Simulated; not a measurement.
# Si on Ta(100): change of the work function, part 3 of 5

Aim: the work function of Ta(100) at several coverages of Si (bridge site), and the dipole that each adsorbate carries.

Plane-wave DFT, PBE, built-in PAW (the session's first sound run).

So far, work function, upper face (eV): step 2 (the clean slab) 3.77; step 3 (46 atoms, coverage 0.111 ML, cell 3x3) 3.98.

### Step 4. Adsorbate added, k-mesh 5×5×1, coverage 0.25 ML

System of this step: Si/Ta(100). The cell holds 21 atoms: 20 Ta and 1 Si. Its edges and angles: a = 6.620 Å, b = 6.620 Å, c = 26.898 Å, α = 90.0°, β = 90.0°, γ = 90.0°. Vacuum lies along c.

Another coverage, to see how the dipoles act on each other as their distance changes.

Contents of input.yaml:

```yaml
crystal:
  lattice:
    - [6.62, 0.0, 0.0]
    - [0.0, 6.62, 0.0]
    - [0.0, 0.0, 26.8978788507]
  atoms:
    - { symbol: Ta, position: [0.0, 0.0, 0.3345988749] }
    - { symbol: Ta, position: [0.25, 0.25, 0.3961278902] }
    - { symbol: Ta, position: [0.0, 0.0, 0.4581465184] }
    - { symbol: Ta, position: [0.25, 0.25, 0.5209496129] }
    - { symbol: Ta, position: [0.0, 0.0, 0.5745899974] }
    - { symbol: Ta, position: [0.0, 0.5, 0.3345988749] }
    - { symbol: Ta, position: [0.25, 0.75, 0.3961278902] }
    - { symbol: Ta, position: [0.0, 0.5, 0.4581465184] }
    - { symbol: Ta, position: [0.25, 0.75, 0.5209496129] }
    - { symbol: Ta, position: [0.0, 0.5, 0.5745899974] }
    - { symbol: Ta, position: [0.5, 0.0, 0.3345988749] }
    - { symbol: Ta, position: [0.75, 0.25, 0.3961278902] }
    - { symbol: Ta, position: [0.5, 0.0, 0.4581465184] }
    - { symbol: Ta, position: [0.75, 0.25, 0.5209496129] }
    - { symbol: Ta, position: [0.5, 0.0, 0.5745899974] }
    - { symbol: Ta, position: [0.5, 0.5, 0.3345988749] }
    - { symbol: Ta, position: [0.75, 0.75, 0.3961278902] }
    - { symbol: Ta, position: [0.5, 0.5, 0.4581465184] }
    - { symbol: Ta, position: [0.75, 0.75, 0.5209496129] }
    - { symbol: Ta, position: [0.5, 0.5, 0.5745899974] }
    - { symbol: Si, position: [0.25, 0.0, 0.6654011251] }
kpoints:
  mp_grid: { grid: [5, 5, 1] }
hamiltonian:
  xc: pbe
scf:
  occupations: { method: fermi_dirac, width: 0.1 }
  convergence: { dr2_threshold: 1.0e-08 }
efield:
  axis: 3
  dipole_correction: true
  ramp_position: 0.97
  ramp_width: 0.06
relax:
  f_tol: 0.02
  max_steps: 60
  constraints: [{ sites: [0, 1, 5, 6, 10, 11, 15, 16] }]
output:
  bader: true
  dos: { projected: true, e_range: [-8, 4] }
  write_potential: true
  write_density: true
  volumetric_format: npy
  elf: true
```

Launch:

```bash
dft run input.yaml --threads 4 --pin off --max-ram 12288MiB --backend cpu --events-out ev --progress --plain --runs-dir out
```

Numbers of over 12 decimals in the logs are rounded to 6 here.

Log:

```text
[...]
Crystal: 21 atoms, lattice volume = 1178.783 Å³
Basis set: ecut = 420 eV, 22993 PW (Γ), exchange–correlation on 90×90×360 points (8 copies of the dense FFT grid, shifted against one another)
Bands: 159, of which v1, the nominal top of the filled ones, is band 132 counted from 1 (131 counted from 0)
Symmetry: 4 space group operations
[...]
k-points: 9 of 25
[...]
SCF iter   1: F=—  HF=-199265.608957 eV  |F-HF|=—  |Δ(HF+E_count)|=         —  Δρ=6.75e-3  dr2=7.51e0  ethr=1.77e-3  p=-0.162 e·Å  D=-2.48e-2 V/Å  ΔV_dip=0.67 eV  dr2_dipole=5.17e-2  V_vac-E_F(+/−)=4.74/4.07 eV  ⟨swp⟩=13.6  Hψ=7618  notcnv=0
[...]
SCF iter  10: F=-199265.328844 eV  HF=-199265.328844 eV  |F-HF|=6.98e-9  |Δ(HF+E_count)|=   3.83e-8  Δρ=3.14e-7  dr2=2.92e-9  ethr=3.79e-12  p=-0.147 e·Å  D=-2.25e-2 V/Å  ΔV_dip=0.61 eV  dr2_dipole=1.49e-11  V_vac-E_F(+/−)=4.58/3.97 eV  ⟨swp⟩=12.1  Hψ=10453  notcnv=0
SCF 1 converged in 10 iterations: F = -199265.328844 eV  dr2 = 2.92e-9
[...]
relax step   1: F+E_penalty+E_count = -199265.32884388 eV  Δ(F+E_penalty+E_count) = +0.000e0 eV  max|allowed force component| = 2.190e0 eV/Å  Δτ_max = 0.0000 Å  (10 SCF iters, accepted)
[...]
SCF iter  10: F=-199265.989151 eV  HF=-199265.989151 eV  |F-HF|=3.49e-9  |Δ(HF+E_count)|=   1.98e-8  Δρ=3.80e-7  dr2=4.63e-9  ethr=3.79e-12  p=-0.155 e·Å  D=-2.39e-2 V/Å  ΔV_dip=0.64 eV  dr2_dipole=5.28e-11  V_vac-E_F(+/−)=4.61/3.97 eV  ⟨swp⟩=12.3  Hψ=11473  notcnv=0
SCF 2 converged in 10 iterations: F = -199265.989151 eV  dr2 = 4.63e-9
[...]
relax step   2: F+E_penalty+E_count = -199265.98915132 eV  Δ(F+E_penalty+E_count) = -6.603e-1 eV  max|allowed force component| = 1.744e0 eV/Å  Δτ_max = 0.1948 Å  (10 SCF iters, accepted)
[...]
SCF iter   1: F=—  HF=-199266.367531 eV  |F-HF|=—  |Δ(HF+E_count)|=         —  Δρ=4.34e-3  dr2=2.32e0  ethr=8.10e-4  p=-0.155 e·Å  D=-2.39e-2 V/Å  ΔV_dip=0.64 eV  dr2_dipole=5.60e-1  V_vac-E_F(+/−)=4.63/3.99 eV  ⟨swp⟩=1.6  Hψ=4262  notcnv=0
[...]
eigensolver tolerance schedule calibrated: the retry pair's looser diagonalisation under-reported the residual by θ = 0.08 (0.13/decade); ethr = c·dr2/N_el runs at the constant in force after the calibration composes with the one it found (an armed cap, an earlier calibration), c = 5.6e-2
[...]
SCF iter   2: F=—  HF=-199266.273110 eV  |F-HF|=—  |Δ(HF+E_count)|=   9.44e-2  Δρ=1.91e-3  dr2=1.43e-1  ethr=4.95e-4  p=-0.146 e·Å  D=-2.24e-2 V/Å  ΔV_dip=0.60 eV  dr2_dipole=1.36e-3  V_vac-E_F(+/−)=4.58/3.97 eV  ⟨swp⟩=3.3  Hψ=2241  notcnv=0
[...]
SCF iter   9: F=-199266.257732 eV  HF=-199266.257732 eV  |F-HF|=1.00e-8  |Δ(HF+E_count)|=   6.48e-8  Δρ=4.22e-7  dr2=4.73e-9  ethr=2.13e-12  p=-0.143 e·Å  D=-2.20e-2 V/Å  ΔV_dip=0.59 eV  dr2_dipole=3.98e-11  V_vac-E_F(+/−)=4.56/3.97 eV  ⟨swp⟩=10.1  Hψ=11367  notcnv=0
SCF 3 converged in 9 iterations: F = -199266.257732 eV  dr2 = 4.73e-9
relax step   3: F+E_penalty+E_count = -199266.25773178 eV  Δ(F+E_penalty+E_count) = -2.686e-1 eV  max|allowed force component| = 4.126e-1 eV/Å  Δτ_max = 0.1957 Å  (9 SCF iters, accepted)
[...]
relax step   4: F+E_penalty+E_count = -199266.39387400 eV  Δ(F+E_penalty+E_count) = -1.361e-1 eV  max|allowed force component| = 3.542e-1 eV/Å  Δτ_max = 0.1976 Å  (9 SCF iters, accepted)
[...]
relax step   5: F+E_penalty+E_count = -199266.41488107 eV  Δ(F+E_penalty+E_count) = -2.101e-2 eV  max|allowed force component| = 8.057e-1 eV/Å  Δτ_max = 0.1923 Å  (9 SCF iters, accepted)
[...]
relax step   6: F+E_penalty+E_count = -199266.45410131 eV  Δ(F+E_penalty+E_count) = -3.922e-2 eV  max|allowed force component| = 6.884e-2 eV/Å  Δτ_max = 0.0525 Å  (9 SCF iters, accepted)
[...]
relax step   7: F+E_penalty+E_count = -199266.45519873 eV  Δ(F+E_penalty+E_count) = -1.097e-3 eV  max|allowed force component| = 2.338e-2 eV/Å  Δτ_max = 0.0229 Å  (7 SCF iters, accepted)
SCF iter   1: F=—  HF=-199266.456529 eV  |F-HF|=—  |Δ(HF+E_count)|=         —  Δρ=3.95e-4  dr2=1.22e-2  ethr=7.92e-5  p=-0.071 e·Å  D=-1.09e-2 V/Å  ΔV_dip=0.29 eV  dr2_dipole=1.04e-3  V_vac-E_F(+/−)=4.27/3.97 eV  ⟨swp⟩=2.0  Hψ=1965  notcnv=0
[...]
SCF iter   7: F=-199266.455743 eV  HF=-199266.455743 eV  |F-HF|=3.20e-9  |Δ(HF+E_count)|=   4.58e-8  Δρ=3.22e-7  dr2=3.70e-9  ethr=3.79e-12  p=-0.070 e·Å  D=-1.08e-2 V/Å  ΔV_dip=0.29 eV  dr2_dipole=7.07e-10  V_vac-E_F(+/−)=4.26/3.97 eV  ⟨swp⟩=11.8  Hψ=10847  notcnv=0
SCF 8 converged in 7 iterations: F = -199266.455743 eV  dr2 = 3.70e-9
relax step   8: F+E_penalty+E_count = -199266.45574274 eV  Δ(F+E_penalty+E_count) = -5.440e-4 eV  max|allowed force component| = 6.161e-3 eV/Å  Δτ_max = 0.0115 Å  (7 SCF iters, accepted)
[...]
SCF converged after 7 iterations
Free energy (F): -199266.455743 eV
[...]
Internal energy: -199265.779388 eV  (E = F + TS)
E sigma→0 (E₀):  -199266.117565 eV
Entropy (-TS):   -0.676355 eV (-32.207 meV/atom)
Fermi energy:    3.234620 eV
Dipole field:    D = -0.010828 V/Å  (p = -0.070536 e·Å, saw-weighted, corrected)
Work function:   Φ+ = 4.2625 eV   Φ− = 3.9712 eV
[...]
--- Forces (eV/Å), atoms counted from 1 ---
  atom   1  Ta     0.01366360     0.00000000     1.32662038
  atom   2  Ta     0.00000000    -0.00697688    -1.35165189
  atom   3  Ta     0.00101651     0.00000000    -0.00616123
  atom   4  Ta     0.00000000    -0.00204772     0.00054181
  atom   5  Ta     0.00324008     0.00000000     0.00131476
  atom   6  Ta    -0.02769340     0.00000000     1.36930569
  atom   7  Ta     0.00000000     0.00697688    -1.35165189
  atom   8  Ta    -0.00117610     0.00000000    -0.00323322
  atom   9  Ta     0.00000000     0.00204772     0.00054181
  atom  10  Ta    -0.00283920     0.00000000     0.00426400
  atom  11  Ta    -0.01366360     0.00000000     1.32662038
  atom  12  Ta     0.00000000     0.05175557    -1.33691041
  atom  13  Ta    -0.00101651     0.00000000    -0.00616123
  atom  14  Ta     0.00000000    -0.00137848    -0.00408985
  atom  15  Ta    -0.00324008     0.00000000     0.00131476
  atom  16  Ta     0.02769340     0.00000000     1.36930569
  atom  17  Ta     0.00000000    -0.05175557    -1.33691041
  atom  18  Ta     0.00117610     0.00000000    -0.00323322
  atom  19  Ta     0.00000000     0.00137848    -0.00408985
  atom  20  Ta     0.00283920     0.00000000     0.00426400
  atom  21  Si     0.00000000     0.00000000     0.00002890
  max |Σ_I F_I| component: 2.90e-5 eV/Å
--- Band table (eV; the first three rows and the last of 9) ---
  k-point 0: bands = [... 128 lower, 3.1402, 3.1892, 3.4604, 3.4930, 3.6922, 3.6951, 3.8803, 3.8869, ... 23 higher]
  k-point 1: bands = [... 128 lower, 3.0940, 3.1216, 3.4140, 3.4594, 3.4683, 3.5030, 3.5646, 3.7443, ... 23 higher]
  k-point 2: bands = [... 128 lower, 2.9338, 3.0309, 3.0987, 3.1952, 3.3744, 3.4353, 3.4389, 3.5387, ... 23 higher]
  k-point 8: bands = [... 128 lower, 2.4273, 2.4820, 2.6135, 2.6384, 2.8359, 2.9065, 3.4054, 3.5246, ... 23 higher]
--- Relaxed structure (8 steps of the walk, 8 accepted, 0 SCFs on fresh bases) ---
  F+E_penalty+E_count = -199266.45574274 eV   max|allowed force component| = 6.161e-3 eV/Å
  atoms:
    - { symbol: Ta, position: [0.0, 0.0, 0.334599] }
    - { symbol: Ta, position: [0.250000, 0.250000, 0.396128] }
    - { symbol: Ta, position: [0.00399701, 0.0, 0.457605] }
    - { symbol: Ta, position: [0.250000, 0.245985, 0.523958] }
    - { symbol: Ta, position: [-0.032935, 0.0, 0.576584] }
    - { symbol: Ta, position: [0.0, 0.500000, 0.334599] }
    - { symbol: Ta, position: [0.250000, 0.750000, 0.396128] }
    - { symbol: Ta, position: [0.00533049, 0.500000, 0.458224] }
    - { symbol: Ta, position: [0.250000, 0.754015, 0.523958] }
    - { symbol: Ta, position: [-0.00527585, 0.500000, 0.574799] }
    - { symbol: Ta, position: [0.500000, 0.0, 0.334599] }
    - { symbol: Ta, position: [0.750000, 0.250000, 0.396128] }
    - { symbol: Ta, position: [0.496003, 0.0, 0.457605] }
    - { symbol: Ta, position: [0.750000, 0.257135, 0.518356] }
    - { symbol: Ta, position: [0.532935, 0.0, 0.576584] }
    - { symbol: Ta, position: [0.500000, 0.500000, 0.334599] }
    - { symbol: Ta, position: [0.750000, 0.750000, 0.396128] }
    - { symbol: Ta, position: [0.494670, 0.500000, 0.458224] }
    - { symbol: Ta, position: [0.750000, 0.742865, 0.518356] }
    - { symbol: Ta, position: [0.505276, 0.500000, 0.574799] }
    - { symbol: Si, position: [0.250000, 0.0, 0.637164] }
--- Bader charges: 21 sites ---
  site symbol  charge [e]  shift [e]
     0     Ta     -0.1284     0.0000
     1     Ta      0.0486     0.0000
     2     Ta      0.1414     0.0000
     3     Ta      0.1396     0.0000
     4     Ta      0.0128     0.0009
     5     Ta     -0.1246     0.0000
     6     Ta      0.0486     0.0000
     7     Ta      0.1494     0.0000
     8     Ta      0.1396     0.0000
     9     Ta     -0.0342     0.0000
    10     Ta     -0.1284     0.0000
    11     Ta      0.0673     0.0000
    12     Ta      0.1414     0.0000
    13     Ta     -0.0093     0.0001
    14     Ta      0.0128     0.0009
    15     Ta     -0.1246     0.0000
    16     Ta      0.0673     0.0000
    17     Ta      0.1493     0.0000
    18     Ta     -0.0092     0.0001
    19     Ta     -0.0343     0.0000
    20     Si     -0.5252     0.0017
  estimated error of the sums over rays = 1.1e-3 e
```

Wall time 9.6 min (4 threads of Arm Neoverse V1, shared host); peak memory 4.3 GiB.

The steps of the relaxation:

| step | energy less that of the first step (eV) | largest force component (eV/Å) |
| --- | --- | --- |
| 1 | 0.0000 | 2.1904 |
| 2 | -0.6603 | 1.7443 |
| 3 | -0.9289 | 0.4126 |
| 4 | -1.0650 | 0.3542 |
| 5 | -1.0860 | 0.8057 |
| 6 | -1.1253 | 0.0688 |
| 7 | -1.1264 | 0.0234 |
| 8 | -1.1269 | 0.0062 |

Forces are held to the 4 operations that the run works with; a distortion that breaks them can't arise in this run.

The atoms that moved most (Å):

| atom | dx | dy | dz | length |
| --- | --- | --- | --- | --- |
| Si21 | 0.000 | 0.000 | -0.760 | 0.760 |
| Ta15 | 0.218 | 0.000 | 0.054 | 0.225 |
| Ta5 | -0.218 | 0.000 | 0.054 | 0.225 |
| Ta9 | 0.000 | 0.027 | 0.081 | 0.085 |
| Ta4 | 0.000 | -0.027 | 0.081 | 0.085 |
| Ta14 | 0.000 | 0.047 | -0.070 | 0.084 |
| Ta19 | 0.000 | -0.047 | -0.070 | 0.084 |
| Ta20 | 0.035 | 0.000 | 0.006 | 0.035 |

Final coordinates:

```cif
data_structure
_symmetry_space_group_name_H-M 'P 1'
_symmetry_Int_Tables_number 1
_cell_length_a 6.6200
_cell_length_b 6.6200
_cell_length_c 26.8979
_cell_angle_alpha 90.000
_cell_angle_beta 90.000
_cell_angle_gamma 90.000
_cell_volume 1178.78
loop_
_atom_site_label
_atom_site_type_symbol
_atom_site_fract_x
_atom_site_fract_y
_atom_site_fract_z
_atom_site_occupancy
Ta1 Ta 0.00000 0.00000 0.33460 1
Ta2 Ta 0.25000 0.25000 0.39613 1
Ta3 Ta 0.00400 0.00000 0.45760 1
Ta4 Ta 0.25000 0.24599 0.52396 1
Ta5 Ta 0.96706 0.00000 0.57658 1
Ta6 Ta 0.00000 0.50000 0.33460 1
Ta7 Ta 0.25000 0.75000 0.39613 1
Ta8 Ta 0.00533 0.50000 0.45822 1
Ta9 Ta 0.25000 0.75401 0.52396 1
Ta10 Ta 0.99472 0.50000 0.57480 1
Ta11 Ta 0.50000 0.00000 0.33460 1
Ta12 Ta 0.75000 0.25000 0.39613 1
Ta13 Ta 0.49600 0.00000 0.45760 1
Ta14 Ta 0.75000 0.25713 0.51836 1
Ta15 Ta 0.53294 0.00000 0.57658 1
Ta16 Ta 0.50000 0.50000 0.33460 1
Ta17 Ta 0.75000 0.75000 0.39613 1
Ta18 Ta 0.49467 0.50000 0.45822 1
Ta19 Ta 0.75000 0.74287 0.51836 1
Ta20 Ta 0.50528 0.50000 0.57480 1
Si21 Si 0.25000 0.00000 0.63716 1
```

This step gave:

- energy at zero smearing: -199266.1176 eV
- work function, upper face: 4.262 eV
- work function, lower face: 3.971 eV
- dipole along the normal: -0.07054 e·Å
- step between the vacuum levels: 0.2913 eV

The density of states has structure finer than the step of the table below, so its rows give means over 0.25 eV, whole bins alone (the curve runs from -8 to 1.98 eV). Peaks (eV: height): -2.170: 52.7, -1.710: 40.8, -1.410: 60.3, -1.230: 55.7, -1.080: 44.4, 0.210: 55.2, 0.390: 42.6.

The density of states by energy, zero at the Fermi level; means over each step:

| energy (eV) | density of states (states/eV a cell) |
| --- | --- |
| -7.75 | 1.35 |
| -7.50 | 3.59 |
| -7.25 | 3.78 |
| -7.00 | 1.36 |
| -6.75 | 1.79 |
| -6.50 | 2.77 |
| -6.25 | 1.13 |
| -6.00 | 0.618 |
| -5.75 | 3.54 |
| -5.50 | 3.47 |
| -5.25 | 4.19 |
| -5.00 | 2.11 |
| -4.75 | 7.59 |
| -4.50 | 5.07 |
| -4.25 | 9.73 |
| -4.00 | 11.9 |
| -3.75 | 17.2 |
| -3.50 | 14.1 |
| -3.25 | 19.9 |
| -3.00 | 21.5 |
| -2.75 | 21.5 |
| -2.50 | 16.2 |
| -2.25 | 17.7 |
| -2.00 | 12.9 |
| -1.75 | 25.7 |
| -1.50 | 32.8 |
| -1.25 | 39.6 |
| -1.00 | 31.7 |
| -0.75 | 26.1 |
| -0.50 | 27.1 |
| -0.25 | 24.8 |
| 0.00 | 14.1 |
| 0.25 | 28.0 |
| 0.50 | 29.4 |
| 0.75 | 25.2 |
| 1.00 | 21.8 |
| 1.25 | 15.1 |
| 1.50 | 16.0 |
| 1.75 | 17.6 |

Projected DOS per atom over height of the atomic layer and energy from the Fermi level. Layers: Ta4 Ta4 Ta4 Ta4 Ta4 Si from below.

Ten even steps from '_' (0.00 states/eV) to '@' (2.75 states/eV), each cell a mean:
```
++..--..--..
==......--..
**::::::**::
@@--::::++::
--::::::--::
++--==--==--
++==++==++--
**++****++--
----::----::
::--::--::::
--==--====::
----------..
::::----::..
....::::..__
__......____
____________
____________
____________
____________
__________..
__________**
__________..
```
Columns: height of the atomic layer (Å) from 9 to 17.1 (not evenly spaced); rows upwards: energy from the Fermi level (eV) from -7.96 to 1.95.

ELF in the ca plane at fractional y = 0.000, with atoms of Ta and Si within 0.2 Å of it. It is the smooth field of the valence electrons, not physical close to the nuclei.

Ten even steps from '0' (0.00) to '9' (0.93), each cell a mean:
```
66465244156465233274165124543210000000000000
46763355336663244267674111211000000000000000
12333455432222454334542111000000000000000000
22345544554334555543223321000000000000000000
23466544554345545554333331000000000000000000
11234555542223455433332211000000000000000000
24543455323442354246663111110000000000000000
57674254247674243275375113332100000000000000
75156243155156233264165246764310000000000000
66465243156365244257764489987421000000000000
46763355236763256434434899998631000000000000
12333455432222455542236888998742000000000000
22345544553234544455566457899752000000000000
23456544554345544455566357899752000000000000
11234555542223455543356667999742000000000000
24543455324542356532225899998641000000000000
57674254247675245346653699997531000000000000
75156243155046234266465368876420000000000000
```
Columns run along c (16.0 Å, from fractional 0.31 to 0.90 of the cell), rows up along a (6.6 Å). Atoms in or near the plane, at fractional coordinates: Ta at (0.33, 0.00), Ta at (0.46, 0.00), Ta at (0.58, 0.97), Ta at (0.33, 0.50), Ta at (0.46, 0.50), Ta at (0.58, 0.53), Si at (0.64, 0.25).

Electrostatic potential energy in the ca plane at fractional y = 0.000, with atoms of Ta and Si within 0.2 Å of it. With pseudopotentials it is smooth inside the atoms' cores, unlike the true potential.

Ten even steps from '0' (-65 eV) to '9' (8 eV), each cell a mean:
```
51015899851015899730015899999999999999999999
64347899975457899851136899999999999999999999
87778999988788999875568999999999999999999999
99999999999999999998889999999999999999999999
99999999999999999998889999999999999999999999
98889999998889999987778999999999999999999999
76567999986568999863347899999999999999999999
52125899863126899740015899999999999999999999
40004799840004799730015899999999999999999999
51015899851005899852136899999999999999999999
64347899874346899976678888999999999999999999
87778999987778999998888645799999999999999999
99999999999999999999997311589999999999999999
99999999999999999999996201489999999999999999
98889999998889999999987423689999999999999999
76567999986567999987788777899999999999999999
52125899862125899864457899999999999999999999
40004799840004799740026899999999999999999999
```
Columns run along c (16.0 Å, from fractional 0.31 to 0.90 of the cell; values clipped at the 3rd and 97th percentile), rows up along a (6.6 Å). Atoms in or near the plane, at fractional coordinates: Ta at (0.33, 0.00), Ta at (0.46, 0.00), Ta at (0.58, 0.97), Ta at (0.33, 0.50), Ta at (0.46, 0.50), Ta at (0.58, 0.53), Si at (0.64, 0.25).

Valence density in the ca plane at fractional y = 0.000, with atoms of Ta and Si within 0.2 Å of it. It is the smooth field of the valence electrons, not physical close to the nuclei.

Ten even steps from '0' (0.0 e/Å³) to '9' (4.3 e/Å³), each cell a mean:
```
49994100038994100169893000000000000000000000
14641000014541000148972000000000000000000000
01110000001110000013320000000000000000000000
00000000000000000001100000000000000000000000
00000000000000000000000000000000000000000000
00000000000000000011110000000000000000000000
02321000012321000026741000000000000000000000
27973000027972000159983000000000000000000000
49895100049895100169893000000000000000000000
49994100049994100137862000000000000000000000
14641000014652000012211100000000000000000000
01110000001110000000001110000000000000000000
00000000000000000000000000000000000000000000
00000000000000000000000000000000000000000000
00000000000000000000001000000000000000000000
02321000012321000001111110000000000000000000
27973000037983000025631000000000000000000000
49895100049895100159983000000000000000000000
```
Columns run along c (16.0 Å, from fractional 0.31 to 0.90 of the cell), rows up along a (6.6 Å). Atoms in or near the plane, at fractional coordinates: Ta at (0.33, 0.00), Ta at (0.46, 0.00), Ta at (0.58, 0.97), Ta at (0.33, 0.50), Ta at (0.46, 0.50), Ta at (0.58, 0.53), Si at (0.64, 0.25).

The relaxation took 8 steps and lowered the energy by 1.1 eV; the largest force on the free atoms ends at 0.0062 eV/Å.

By hand: a sheet of dipoles makes a step −p/(ε₀A) in the electron's potential. With e/ε₀ = 180.95 V·Å, p = -0.07054 e·Å and A = 43.82 Å², that is −180.95 × (-0.07054) / 43.82 = +0.291 eV, and the two vacuum levels of the run differ by +0.291 eV.

The covered face has 4.26 eV, +0.50 eV against the clean one; the bare back face has moved by +0.01 eV, a measure of how thin the slab is.

[end of part 3 of 5]

[Logs are printed without paths, hosts, clocks, repeated set-up lines and the standing remarks that a program may print on its own settings, such as how far it seeks lower states.]

[Hosts, paths, dates, database ids (printed as entryN), source tags and the programs' standing remarks are cut or masked in the printed files.]

[Maps of the electrostatic potential energy from the program leave out the sawtooth potential of an applied field or a dipole correction, so their vacuum need not be flat; planar profiles and work functions include it.]
